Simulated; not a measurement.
# Ionisation potential and electron affinity of GeH (chair-type functionalised monolayer), part 2 of 2

Wanted: ionisation potential and electron affinity of GeH (chair-type functionalised monolayer) from density functionals and G0W0.

Density functionals and G0W0, plane waves, PAW, Coulomb interaction cut off across the vacuum. Known limits of the many-body steps: not at the basis limit; coarse mesh for a sheet; no spin-orbit coupling.

So far. Step 6 (G0W0@LDA, 195 bands, 6×6×1 mesh): The gap on the mesh goes from 1.25 eV to 2.16 eV, a correction of +0.92 eV. The program marks an edge row as in doubt. Between the two edge states, bare exchange in place of the xc potential would open the gap by 5.26 eV, and correlation takes back 4.35 eV. Step 7 (G0W0@LDA, 525 bands, 6×6×1 mesh): Against the run with 6×6×1 mesh, 180 empty bands, screening to 33 eV, PAW set soft_1 files, the gap moves by +0.21 eV.

### Step 8. G0W0@LDA, 1113 bands, 6×6×1 mesh

Level of this step: G0W0 on LDA, plane waves, PAW; PAW set soft_1.

input.yaml

```yaml
crystal:
  lattice:
    - [3.9656224036, 0.0, 0.0]
    - [-1.9828112018, 3.4343297434, 0.0]
    - [0.0, 0.0, 30.8]
  atoms:
    - { symbol: Ge, position: [0.3333333333, 0.6666666667, 0.5118603261] }
    - { symbol: Ge, position: [0.6666666667, 0.3333333333, 0.4881396739] }
    - { symbol: H, position: [0.3333333333, 0.6666666667, 0.5618823602] }
    - { symbol: H, position: [0.6666666667, 0.3333333333, 0.4381176398] }
  periodic: [true, true, false]
kpoints:
  mp_grid: { grid: [6, 6, 1] }
hamiltonian:
  xc: lda
  pseudopotentials: { kind: paw, paw: { folder: soft_1 }, xc_functional: pbe }
scf:
  occupations: { method: fixed }
  convergence: { dr2_threshold: 1.0e-10 }
gw:
  n_empty_bands: 1098
  ecut_chi: 110.0
  qp_bands: [v2, c2]
  qp_kpoints: band_edges
  screening: { model: contour_deformation }
```

Launch:

```console
dft run input.yaml --threads 2 --pin off --max-ram 73728MiB --backend cuda --events-out ev --progress --plain --runs-dir out --devices 1 --max-vram 13GiB
```

Numbers of over 12 decimals in the logs are rounded to 6 here.

The log of the run:

```text
GPUs: using 1 of 1 available (devices: 1).
[...]
GPU FFT provider: cuFFT
GPU libraries: cuBLAS 13.8.2, cuFFT 12.4.0, cuSOLVER 12.3.4
Crystal: 4 atoms, lattice volume = 419.473 Å³
Basis set: ecut = 420 eV, 8275 PW (Γ)
Bands: 19, of which v1, the nominal top of the filled ones, is band 15 counted from 1 (14 counted from 0)
Symmetry: 12 space group operations
[...]
k-points: 7 of 36
[...]
3    17     -1.3654    -4.6325    -3.5210    -8.6741  0.7223    -0.8231    -0.8449  root
     4    14     -7.5817   -16.1074     2.4722   -12.6644  0.6778    -8.6768    -8.5525  root ?
     4    15     -6.6736   -14.9029     1.2486   -13.1053  0.6871    -7.2499    -7.2225  root
     4    16     -1.2436    -5.5311    -3.4819    -9.5489  0.7241    -0.6823    -0.7076  root
     4    17     -1.0681    -8.5797    -4.1981   -13.4188  0.6915    -0.3855    -0.4272  root
[key lines of the parts left out:]
SCF converged after 9 iterations
Free energy (F): -8462.045873 eV
Fermi energy:    -4.967574 eV
```

It took 38 s on 1 × NVIDIA H100 80GB HBM3 (shared by 6 runs) with 2 threads of AMD EPYC 7R13 (Zen 3), shared host; peak memory 3.7 GiB; 54 s of CPU time.

Numbers from this step:

```yaml
bands_summed: 1113
plane_waves_in_the_screening_matrix: 1115
g0w0_gap_on_the_mesh: 2.391 eV
k_of_the_valence_top: 0, 0, 0
k_of_the_conduction_bottom: 0, 0, 0
starting_gap_on_the_mesh: 1.245 eV
least_direct_g0w0_gap_on_the_computed_points: 2.391 eV
```

Against the run with 6×6×1 mesh, 510 empty bands, screening to 66 eV, PAW set soft_1 files, the gap moves by +0.02 eV.

### Step 9. G0W0@LDA, 2033 bands, 6×6×1 mesh

input.yaml, as its differences from that of step 8:

```diff
@@ -18,6 +18,5 @@
   occupations: { method: fixed }
-  convergence: { dr2_threshold: 1.0e-10 }
 gw:
-  n_empty_bands: 1098
-  ecut_chi: 110.0
+  n_empty_bands: 2018
+  ecut_chi: 165.0
   qp_bands: [v2, c2]
```

The log of the run:

```text
GPUs: using 1 of 1 available (devices: 1).
[...]
GPU FFT provider: cuFFT
GPU libraries: cuBLAS 13.8.2, cuFFT 12.4.0, cuSOLVER 12.3.4
Crystal: 4 atoms, lattice volume = 419.473 Å³
Basis set: ecut = 420 eV, 8275 PW (Γ)
Bands: 19, of which v1, the nominal top of the filled ones, is band 15 counted from 1 (14 counted from 0)
Symmetry: 12 space group operations
[...]
k-points: 7 of 36
[...]
3    17     -1.3655    -4.6325    -3.5591    -8.6742  0.7230    -0.8645    -0.8830  root
     4    14     -7.5818   -16.1074     2.4069   -12.6644  0.6772    -8.7730    -8.6179  root ?
     4    15     -6.6739   -14.9030     1.1726   -13.1054  0.6870    -7.3363    -7.2989  root
     4    16     -1.2437    -5.5314    -3.5382    -9.5493  0.7241    -0.7445    -0.7640  root
     4    17     -1.0684    -8.5799    -4.2946   -13.4190  0.6915    -0.4959    -0.5239  root
[key lines of the parts left out:]
SCF converged after 7 iterations
Free energy (F): -8462.045873 eV
Fermi energy:    -4.967841 eV
```

Elapsed: 2.1 min, on 1 × NVIDIA H100 80GB HBM3 (shared by 6 runs) with 2 threads; peak memory 8 GiB.

This step gave:

```
bands summed                                 : 2033
plane waves in the screening matrix          : 1919
G0W0 gap on the mesh                         : 2.341 eV
k of the valence top                         : 0, 0, 0
k of the conduction bottom                   : 0, 0, 0
starting gap on the mesh                     : 1.245 eV
least direct G0W0 gap on the computed points : 2.341 eV
```

Against the run with 6×6×1 mesh, 1098 empty bands, screening to 110 eV, PAW set soft_1 files, the gap moves by −0.05 eV.

### Step 10. Edges on one scale

Energies in eV below the vacuum level of the top face. Times are wall times on 1 × NVIDIA H100 80GB HBM3 (shared by 6 runs) with 2 threads of AMD EPYC 7R13 (Zen 3), shared host, good to a factor of about two.

| level | mesh | ionisation potential | electron affinity | difference | time |
| --- | --- | --- | --- | --- | --- |
| LDA | 6×6×1 | 4.97 | 3.72 | 1.25 | 6.8 s |
| r2SCAN | 6×6×1 | 5.00 | 3.27 | 1.73 | 6 s |
| HSE06 | 6×6×1 | 5.22 | 3.05 | 2.17 | 21 s |
| PBE0 | 6×6×1 | 5.54 | 2.74 | 2.80 | 11 s |
| G0W0@LDA, 195 bands | 6×6×1 | 4.85 | 2.69 | 2.16 | 9 s |
| G0W0@LDA, 525 bands | 6×6×1 | 5.23 | 2.86 | 2.37 | 21 s |
| G0W0@LDA, 1113 bands | 6×6×1 | 5.43 | 3.04 | 2.39 | 38 s |
| G0W0@LDA, 2033 bands | 6×6×1 | 5.53 | 3.18 | 2.34 | 2.1 min |

### Step 11. Results

| Quantity | Value |
| --- | --- |
| LDA | IP 4.97 eV, EA 3.72 eV |
| r2SCAN | IP 5.00 eV, EA 3.27 eV |
| HSE06 | IP 5.22 eV, EA 3.05 eV |
| PBE0 | IP 5.54 eV, EA 2.74 eV |
| G0W0@LDA, 2033 bands (short of the band limit) | IP 5.53 eV, EA 3.18 eV |
| estimated G0W0 limit | IP 5.64 eV, EA 3.36 eV |
| known limits | not at the basis limit; coarse mesh for a sheet; no spin-orbit coupling |

From 195 to 2033 bands the ionisation potential grows by +0.68 eV while the gap changes by +0.18 eV. A line in one over the bands estimates limits of 5.64 eV and 3.36 eV; the pair below gives 5.61 eV for the first. Against LDA, G0W0 at that limit moves the valence edge by −0.67 eV and the conduction edge by +0.36 eV. Absolute G0W0 levels, the valence edge above all, usually converge more slowly with bands than the gap, and all values hold for this one mesh. The mesh in the plane is coarse for a sheet; gap and any exciton binding can still move on denser ones. The many-body steps are scalar-relativistic: spin-orbit coupling is not in them. The program marks a band-edge row as in doubt, so the gap is less sure than its digits.

[Paths, hosts, dates, memory and timing lines, banners, echoed tables and standing remarks are left out of the program output.]

[Logs are printed without paths, hosts, clocks, repeated set-up lines and the standing remarks that a program may print on its own settings, such as how far it seeks lower states.]

[Runs of the session that timed out or met a known fault of the program may be left out.]

[Cells called generated may have been cut or substituted from an entry of the Crystallography Open Database or the Materials Project.]

[Hosts, paths, dates, database ids (printed as entryN), source tags and the programs' standing remarks are cut or masked in the printed files.]
